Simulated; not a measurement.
Records of electronic-structure calculations.

```
Electron–phonon scattering in Rh(111) film of 2 layers
1.0
     2.59872    0.00000    0.00000
    -1.29936    2.25056    0.00000
     0.00000    0.00000   28.18786
Rh
2
Direct
  0.00000 0.00000 0.19576
  0.33333 0.66667 0.27231
# method: DFT PBEsol, scalar-relativistic, plane waves, PAW; PAW set soft_1
# program: unnamed code
# settings of one run: cutoff 420 eV, 12×12×1 k-mesh, Methfessel-Paxton occupations, smearing width 0.2 eV, 24×24×1 scattering mesh, 3×3×1 q-mesh, PAW set soft 1
# cost: 8 runs, 6.4 min in all on 4 threads of Arm Neoverse V2, shared host (the runs of this entry)
# notes: Values taken over the cell’s volume include its vacuum. The program’s warnings: symmetry narrowed by fft grid. The resistivity is not converged: the component that moves most changes by 23 % between the two finest meshes at 300 K. The structure is a hand-built model. In the run quoted no mode is imaginary at the wavevectors of the 3×3×1 mesh; wavevectors off that mesh are interpolated. Only scattering by harmonic phonons counts; impurities, grain boundaries and thermal expansion are left out. The structure was built by hand as an ordered model, and its stability against other phases was not tested.
# run: PBEsol, q 3×3×1, k 12×12×1, scattering 24×24×1
# coupling constant λ: 0.417
# log mean phonon energy ħω_log: 17.5 meV
# states at the Fermi level: 1.58 states/eV/spin/cell
# sheet resistance at 300 K: 144 Ω per square
# change between its two finest scattering meshes: λ 2 %, resistivity at 300 K 23 %
# time of that run: 2.8 min
```

[Logs are printed without paths, hosts, clocks, repeated set-up lines and the standing remarks that a program may print on its own settings, such as how far it seeks lower states.]

[Hosts, paths, dates, database ids (printed as entryN), source tags and the programs' standing remarks are cut or masked in the printed files.]
